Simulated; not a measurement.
# Phonon-limited resistivity of YNiC2 (Amm2)

Wanted: the electron–phonon coupling λ, α²F(ω) and the phonon-limited resistivity of YNiC2 (Amm2), on meshes from cheap to dear.

Program: an electronic-structure code. Level of theory: DFT PBEsol, scalar-relativistic, plane waves, PAW. Results are calculated unless marked as measured.

### 1. The structure

The structure is orthorhombic, space group Amm2 (No. 38). The conventional cell has a = 3.611 Å, b = 4.486 Å, c = 5.982 Å, α = 90.00°, β = 90.00°, γ = 90.00°. Nearest to Y lie 8 C at 2.64 to 2.67 Å and 6 Ni at 2.95 Å. Ni has 4 C at 1.93 to 1.98 Å and 6 Y at 2.95 Å nearest. Nearest to C lie 1 C at 1.37 Å and 2 Ni at 1.93 to 1.98 Å and 4 Y at 2.64 to 2.67 Å. Farther neighbours are not listed.

### 2. Relaxing cell and atoms

The structure is brought to rest under this functional.

Contents of input.yaml:

```yaml
crystal:
  lattice:
    - [3.61051776, 0.0, 0.0]
    - [0.0, 2.24279581, 2.99123466]
    - [0.0, -2.24279581, 2.99123466]
  atoms:
    - { symbol: "Y", position: [0.0, 0.00313647, 0.00313647] }
    - { symbol: Ni, position: [0.5, 0.61343209, 0.61343209] }
    - { symbol: C, position: [0.5, 0.45584038, 0.15059106] }
    - { symbol: C, position: [0.5, 0.15059106, 0.45584038] }
kpoints:
  mp_grid: { grid: [8, 8, 8] }
hamiltonian:
  xc: pbesol
scf:
  occupations: { method: gaussian, width: 0.1 }
output:
  forces: true
  stress: true
  eigenvalues: true
relax:
  adjacent_minimum: "off"
  f_tol: 0.005
  max_steps: 80
  cell: { stress_tol: 0.05 }
```

The run is started by

```bash
$ dft run input.yaml --threads 16 --pin off --max-ram 61440MiB --backend cuda --events-out ev --progress --plain --runs-dir out --max-vram 78GiB
```

Numbers of over 12 decimals in the logs are rounded to 6 here.

Output:

```text
Engine: dft, aarch64-unknown-linux-gnu
Pseudopotentials: kind: paw
Pseudopotential: Y, paw, valence charge 11, recommended cutoff 420 eV (normal), Y.paw
Pseudopotential: Ni, paw, valence charge 18, recommended cutoff 420 eV (normal), Ni.paw
Pseudopotential: C, paw, valence charge 4, recommended cutoff 420 eV (normal), C.paw
Functional definition: PBEsol
  exchange = pbesol_x
  correlation = pbesol_c
[...]
Crystal: 4 atoms, lattice volume = 48.444 Å³
Basis set: ecut = 420 eV, 955 PW (Γ), exchange–correlation on 50×50×50 points (8 copies of the dense FFT grid, shifted against one another)
Bands: 23, of which v1, the nominal top of the filled ones, is band 19 counted from 1 (18 counted from 0)
Symmetry: 4 space group operations
Space group: Amm2 (ITA 38), of the structure as read, at distance tolerance 3.6e-5 Å
k-points: 105 of 512 (time reversal used)
Non-local potential: Y, projectors of the file, l = 0: 3, l = 1: 2, l = 2: 2, l = 3: 1
Non-local potential: Ni, projectors of the file, l = 0: 3, l = 1: 2, l = 2: 3, l = 3: 1
Non-local potential: C, projectors of the file, l = 0: 2, l = 1: 2, l = 2: 1
PAW form: soft (Blöchl's): semilocal exchange-correlation on the pseudo side does not see the compensation charge
PAW frozen core: Y, regenerated for the run's functional, and the local potential with it (the file was generated under x = pbe(κ = 0.804, μ = 0.219515), c = pbe(β = 0.066725))
PAW frozen core: Ni, regenerated for the run's functional, and the local potential with it (the file was generated under x = pbe(κ = 0.804, μ = 0.219515), c = pbe(β = 0.066725))
PAW frozen core: C, regenerated for the run's functional, and the local potential with it (the file was generated under x = pbe(κ = 0.804, μ = 0.219515), c = pbe(β = 0.066725))
PAW one-centre angular grid: Y, 590 points (default); XC on 64 Gauss nodes
PAW one-centre angular grid: Ni, 590 points (default); XC on 64 Gauss nodes
PAW one-centre angular grid: C, 110 points (default); XC on 64 Gauss nodes
Initial density: superposition of atomic densities (neutral atoms: chi_scale 0, normalization atom), corrected by the library's trained network
Initial wavefunctions: pseudopotential atomic-orbital guess
[...]
Functional: x = pbesol(κ = 0.804, μ = 0.123457), c = pbesol(β = 0.046)
SCF iter   1: F=—  HF=-10095.057699 eV  |F-HF|=—  |Δ(HF+E_count)|=         —  Δρ=1.75e-2  dr2=1.23e-1  ethr=1.77e-3  ⟨swp⟩=5.2  Hψ=9504  notcnv=0
preconditioner: auto → Kerker (q_TF=auto, 2.608 Å⁻¹)  [metal: Δε(μ)=0.016 eV  Ē_g=11.766 eV  σ=0.100 eV  W_gap=0.09  n_scr=16 (ndim 8)  ℏωp=27.7 eV  f_vac=0.000  D(μ)=1.15/eV (n_scr^D=6)]
SCF iter   2: F=—  HF=-10095.041644 eV  |F-HF|=—  |Δ(HF+E_count)|=   1.61e-2  Δρ=4.82e-3  dr2=1.68e-2  ethr=3.32e-4  ⟨swp⟩=2.0  Hψ=3701  notcnv=0
[...]
SCF iter   8: F=-10095.037596 eV  HF=-10095.037596 eV  |F-HF|=3.36e-8  |Δ(HF+E_count)|=   1.12e-8  Δρ=1.00e-5  dr2=4.94e-8  ethr=2.70e-10  ⟨swp⟩=4.3  Hψ=9621  notcnv=0
SCF 1 converged in 8 iterations: F = -10095.037596 eV  dr2 = 4.94e-8
  greatest PAW one-centre occupation: 1.001 electrons in one spin orbital (limit 2), on the Ni atom at site 1 (counted from 0), in its partial waves of l = 1
relax step   1: F+E_penalty+E_count = -10095.03759551 eV  Δ(F+E_penalty+E_count) = +0.000e0 eV  max|allowed force component| = 1.423e-1 eV/Å  Δτ_max = 0.0000 Å  P = -3.569 GPa  Ω = 48.444 Å³  (8 SCF iters, dr2 threshold 1.00e-7 eV, accepted)
[...]
Crystal: 4 atoms, lattice volume = 46.442 Å³
Basis set: ecut = 420 eV, 917 PW (Γ), exchange–correlation on 50×50×50 points (8 copies of the dense FFT grid, shifted against one another)
[...]
preconditioner: auto → Kerker (q_TF=auto, 2.627 Å⁻¹)  [metal: Δε(μ)=0.016 eV  Ē_g=11.947 eV  σ=0.100 eV  W_gap=0.09  n_scr=16 (ndim 8)  ℏωp=28.3 eV  f_vac=0.000  D(μ)=1.40/eV (n_scr^D=8)]
[...]
SCF 2 converged in 7 iterations: F = -10095.039729 eV  dr2 = 8.09e-8
relax step   2: F+E_penalty+E_count = -10095.03972905 eV  Δ(F+E_penalty+E_count) = -2.134e-3 eV  max|allowed force component| = 9.605e-2 eV/Å  Δτ_max = 0.0083 Å  P = +2.231 GPa  Ω = 46.442 Å³  energy of the carried Pulay correction = +3.037e-3 eV  (7 SCF iters, dr2 threshold 4.00e-7 eV, rejected (line search))
[...]
relax step   3: F+E_penalty+E_count = -10095.05396897 eV  Δ(F+E_penalty+E_count) = -1.637e-2 eV  max|allowed force component| = 7.381e-2 eV/Å  Δτ_max = 0.0034 Å  P = -0.114 GPa  Ω = 47.343 Å³  energy of the carried Pulay correction = +1.654e-3 eV  (10 SCF iters, accepted)
[...]
relax step   4: F+E_penalty+E_count = -10095.05429869 eV  Δ(F+E_penalty+E_count) = -3.297e-4 eV  max|allowed force component| = 3.682e-2 eV/Å  Δτ_max = 0.0014 Å  P = +0.088 GPa  Ω = 47.277 Å³  energy of the carried Pulay correction = +1.754e-3 eV  (6 SCF iters, dr2 threshold 4.00e-7 eV, accepted)
[...]
relax step   5: F+E_penalty+E_count = -10095.05424527 eV  Δ(F+E_penalty+E_count) = +5.342e-5 eV  max|allowed force component| = 5.709e-2 eV/Å  Δτ_max = 0.0033 Å  P = -0.145 GPa  Ω = 47.303 Å³  energy of the carried Pulay correction = +1.715e-3 eV  (6 SCF iters, dr2 threshold 2.14e-7 eV, rejected (line search))
[...]
relax step   6: F+E_penalty+E_count = -10095.05434580 eV  Δ(F+E_penalty+E_count) = -4.711e-5 eV  max|allowed force component| = 2.470e-3 eV/Å  Δτ_max = 0.0018 Å  P = +0.005 GPa  Ω = 47.287 Å³  energy of the carried Pulay correction = +1.739e-3 eV  (7 SCF iters, accepted)
[...]
relax step   7: F+E_penalty+E_count = -10095.05279446 eV  Δ(F+E_penalty+E_count) = +1.551e-3 eV  max|allowed force component| = 2.235e-3 eV/Å  Δτ_max = 0.0000 Å  P = -0.039 GPa  Ω = 47.287 Å³  stress off target by 6.23e-2 GPa  SCF on the basis re-selected at this cell (its energy is not comparable with the rows above)  (6 SCF iters)
[...]
relax step   8: F+E_penalty+E_count = -10095.05281823 eV  Δ(F+E_penalty+E_count) = -2.377e-5 eV  max|allowed force component| = 6.524e-5 eV/Å  Δτ_max = 0.0002 Å  P = -0.001 GPa  Ω = 47.273 Å³  energy of the carried Pulay correction = +2.090e-5 eV  (6 SCF iters, dr2 threshold 9.69e-9 eV, accepted)
[...]
iter 4 did not close the SCF: its close was put off for the readings that it lacked (scf_convergence_deferred on its scf_iter line)
SCF iter   4: F=-10095.052801 eV  HF=-10095.052801 eV  |F-HF|=7.28e-12  |Δ(HF+E_count)|=  5.46e-12  Δρ=1.33e-7  dr2=1.01e-11  ethr=1.00e-12  ⟨swp⟩=1.0  Hψ=2417  notcnv=0
iter 5 did not close the SCF: its close was put off for the readings that it lacked (scf_convergence_deferred on its scf_iter line)
[...]
iter 7 did not close the SCF: its close was put off for the readings that it lacked (scf_convergence_deferred on its scf_iter line)
SCF iter   7: F=-10095.052801 eV  HF=-10095.052801 eV  |F-HF|=1.82e-12  |Δ(HF+E_count)|=    0.00e0  Δρ=1.90e-8  dr2=1.08e-13  ethr=1.00e-12  ⟨swp⟩=1.0  Hψ=2415  notcnv=0
SCF iter   8: F=-10095.052801 eV  HF=-10095.052801 eV  |F-HF|=0.00e0  |Δ(HF+E_count)|=  1.82e-12  Δρ=1.41e-8  dr2=6.15e-14  ethr=1.00e-12  ⟨swp⟩=2.0  Hψ=6569  notcnv=0
SCF 9 converged in 8 iterations: F = -10095.052801 eV  dr2 = 6.15e-14
relax step   9: F+E_penalty+E_count = -10095.05280149 eV  Δ(F+E_penalty+E_count) = +1.674e-5 eV  max|allowed force component| = 7.070e-5 eV/Å  Δτ_max = 0.0000 Å  P = -0.001 GPa  Ω = 47.273 Å³  stress off target by 1.93e-3 GPa  SCF on the basis re-selected at this cell (its energy is not comparable with the rows above)  (8 SCF iters)
basis re-selected at this cell: Δ(F+E_penalty+E_count) = +1.674e-5 eV, ΔP = -0.000 GPa vs the last step (what re-selecting the basis moved, of the pressure what is left beyond the Pulay correction that the steps carried, after the strain that the cell walked since its last selection, with what the two solves' SCF thresholds leave and, on support functions, any second-order correction that the steps lacked; it is no m [...]
SCF converged after 8 iterations
Free energy (F): -10095.052801 eV
Harris-Foulkes:  -10095.052801 eV  (|F-HF|=0.00e0)
Internal energy: -10095.046402 eV  (E = F + TS)
E sigma→0 (E₀):  -10095.049602 eV
Entropy (-TS):   -0.006400 eV (-1.600 meV/atom)
Fermi energy:    14.224544 eV
--- Per-component energies (eV) ---
  E_band       = -395.327803
  E_kinetic    = 769.305381
  E_local      = -5191.246400  (includes V_loc(G=0)·N_el)
  E_nonlocal   = 738.284440
  E_hartree    = 2152.243046
  E_xc         = -354.736775
  E_vxc        = -430.362020  (∫ρ·V_xc dr)
  E_paw        = -4555.683250  (= ΣΔE_a)
  E_vpaw       = -585.795758  (= ΣTr[D̂ρ^β])
  E_aug_tail   = 0.000478  (compensation charges beyond the density's cutoff)
  E_ewald      = -3653.601583
  E_core_change = 0.388263  (= ΣΔE_core)
  E_smearing   = -0.006400  (= −TS)
  E_closure    = -0.000000  (closes the sum)
  Σ components = -10095.052801   (vs F -10095.052801, Δ=0.00e0)
--- Forces (eV/Å), atoms counted from 1 ---
  atom   1  Y     -0.00000000     0.00000000     0.00002261
  atom   2  Ni     0.00000000     0.00000000    -0.00005732
  atom   3  C     -0.00000000    -0.00007070     0.00001744
  atom   4  C     -0.00000000     0.00007070     0.00001744
  max |Σ_I F_I| component: 1.61e-7 eV/Å
--- Stress (GPa, compression-positive) ---
       -0.001927       0.000000       0.000000
        0.000000      -0.000184      -0.000000
        0.000000      -0.000000      -0.000243
  P = ⅓ Tr σ = -0.0008 GPa (-0.008 kbar)
--- Band table (eV; the first three rows and the last of 105) ---
  k-point 0: bands = [... 15 lower, 11.8539, 12.0842, 12.9911, 14.6536, 14.6831, 16.1367, 17.8888, 18.0557]
  k-point 1: bands = [... 15 lower, 11.7317, 11.8596, 12.8153, 14.5641, 15.1832, 16.1070, 17.8419, 17.9372]
  k-point 2: bands = [... 15 lower, 11.6127, 11.9064, 12.6100, 14.5142, 15.9138, 15.9581, 17.8167, 18.0776]
  k-point 104: bands = [... 15 lower, 11.9427, 12.4559, 12.5962, 13.5763, 16.1400, 18.5617, 19.3211, 19.7633]
--- Relaxed structure (7 steps of the walk, 5 accepted, 2 SCFs on fresh bases) ---
  F+E_penalty+E_count = -10095.05280149 eV   max|allowed force component| = 7.070e-5 eV/Å   (the final SCF, on the basis selected at the relaxed cell)
  cell:  # Å, volume = 47.2733 Å³
    - [3.561433, 0.0, 0.0]
    - [0.0, 2.239576, 2.963436]
    - [0.0, -2.239576, 2.963436]
  atoms:
    - { symbol: Y, position: [0.0, 0.0033257, 0.0033257] }
    - { symbol: Ni, position: [0.5, 0.613954, 0.613954] }
    - { symbol: C, position: [0.5, 0.456060, 0.149660] }
    - { symbol: C, position: [0.5, 0.149660, 0.456060] }
```

It took 6.3 s on 1 × NVIDIA GB200 with 16 threads of Arm Neoverse V2, shared host; peak memory 1.1 GiB; 23 s of CPU time.

This run has no spin polarisation, although Ni can carry a moment.

Step by step:

```csv
step,energy less that of the first step (eV),largest force component (eV/Å),pressure (GPa),volume (Å³)
1,0.0000,0.1423,-3.57,48.44
2,-0.0021,0.0961,2.23,46.44
3,-0.0164,0.0738,-0.11,47.34
4,-0.0167,0.0368,0.09,47.28
5,-0.0166,0.0571,-0.15,47.30
6,-0.0168,0.0025,0.01,47.29
7,-0.0152,0.0022,-0.04,47.29
8,-0.0152,0.0001,0.00,47.27
9*,-0.0152,0.0001,0.00,47.27
```

Relaxation steps marked * repeat the geometry before them on a plane-wave basis chosen anew for their cell, so energy and pressure can jump there. The log counts 2 steps on a newly chosen plane-wave basis, not all of them marked here; energy and pressure can jump at such steps. Relaxation steps 2, 5 were tried and not accepted.

The run keeps the 4 symmetry operations that it works with, so distortions that break them were not tested.

```csv
"conventional cell, symmetrised",before,after,change
a (Å),3.611,3.561,-1.4 %
b (Å),4.486,4.479,-0.1 %
c (Å),5.982,5.927,-0.9 %
volume (Å³/atom),12.11,11.82,-2.4 %
```

The relaxed structure:

```xyz
4
Lattice="3.5614 0.0000 0.0000 0.0000 2.2396 2.9634 0.0000 -2.2396 2.9634" Properties=species:S:1:pos:R:3 pbc="T T T"
Y     0.0000    0.0000    0.0197
Ni    1.7807    0.0000    3.6388
C     1.7807    0.6862    1.7950
C     1.7807   -0.6862    1.7950
```

Numbers from this step:

```yaml
pressure: -7.85e-4 GPa
volume_per_atom: 11.82 Å³/atom
metallic_on_mesh: yes
gap_on_the_k_mesh: 0 eV
```

The largest force is now 7.1e-5 eV/Å and the largest stress component 0.0019 GPa.

### 3. Tight relaxation

No force is left; the cell is relaxed once more with another smearing and tight thresholds.

Contents of input.yaml:

```yaml
crystal:
  lattice:
    - [3.5614331443, 0.0, 0.0]
    - [0.0, 2.2395762456, 2.9634357047]
    - [0.0, -2.2395762456, 2.9634357047]
  atoms:
    - { symbol: "Y", position: [0.0, 0.0033257023, 0.0033257023] }
    - { symbol: Ni, position: [0.5, 0.6139539344, 0.6139539344] }
    - { symbol: C, position: [0.5, 0.4560599037, 0.1496604596] }
    - { symbol: C, position: [0.5, 0.1496604596, 0.4560599037] }
kpoints:
  mp_grid: { grid: [8, 8, 8] }
hamiltonian:
  xc: pbesol
scf:
  occupations: { method: methfessel_paxton, width: 0.2 }
output:
  forces: true
  stress: true
  eigenvalues: true
relax:
  adjacent_minimum: "off"
  f_tol: 0.001
  max_steps: 60
  cell: { stress_tol: 0.01 }
```

Output:

```text
[the first part of the log is left out]
  E_aug_tail   = 0.000477  (compensation charges beyond the density's cutoff)
  E_ewald      = -3653.599748
  E_core_change = 0.388263  (= ΣΔE_core)
  E_smearing   = 0.001525  (= −TS)
  E_closure    = 0.000000  (closes the sum)
  Σ components = -10095.049629   (vs F -10095.049629, Δ=0.00e0)
--- Forces (eV/Å), atoms counted from 1 ---
  atom   1  Y     -0.00000000     0.00000000     0.00001804
  atom   2  Ni     0.00000000    -0.00000000    -0.00036114
[...]
P = ⅓ Tr σ = -0.0011 GPa (-0.011 kbar)
--- Band table (eV; the first three rows and the last of 105) ---
[...]
--- Relaxed structure (6 steps of the walk, 5 accepted, 2 SCFs on fresh bases) ---
[...]
cell:  # Å, volume = 47.2719 Å³
    - [3.561699, 0.0, 0.0]
    - [0.0, 2.239937, 2.962650]
    - [0.0, -2.239937, 2.962650]
  atoms:
    - { symbol: Y, position: [0, 0.00336502, 0.00336502] }
    - { symbol: Ni, position: [0.500000, 0.613969, 0.613969] }
    - { symbol: C, position: [0.500000, 0.456011, 0.149655] }
    - { symbol: C, position: [0.500000, 0.149655, 0.456011] }
```

Run time: 6.3 s. Hardware: 1 × NVIDIA GB200 with 16 threads; peak memory 1.1 GiB.

Little changed from the start: no atom moved by 0.005 Å and no cell edge by 0.1 %.

This step gave:

| Property | Result |
| --- | --- |
| pressure | -0.001108 GPa |

The largest force is now 3.6e-4 eV/Å and the largest stress component 0.0083 GPa, small enough for phonons.

[end of part 1 of 3]

[Logs are printed without paths, hosts, clocks, repeated set-up lines and the standing remarks that a program may print on its own settings, such as how far it seeks lower states.]

[Hosts, paths, dates, database ids (printed as entryN), source tags and the programs' standing remarks are cut or masked in the printed files.]
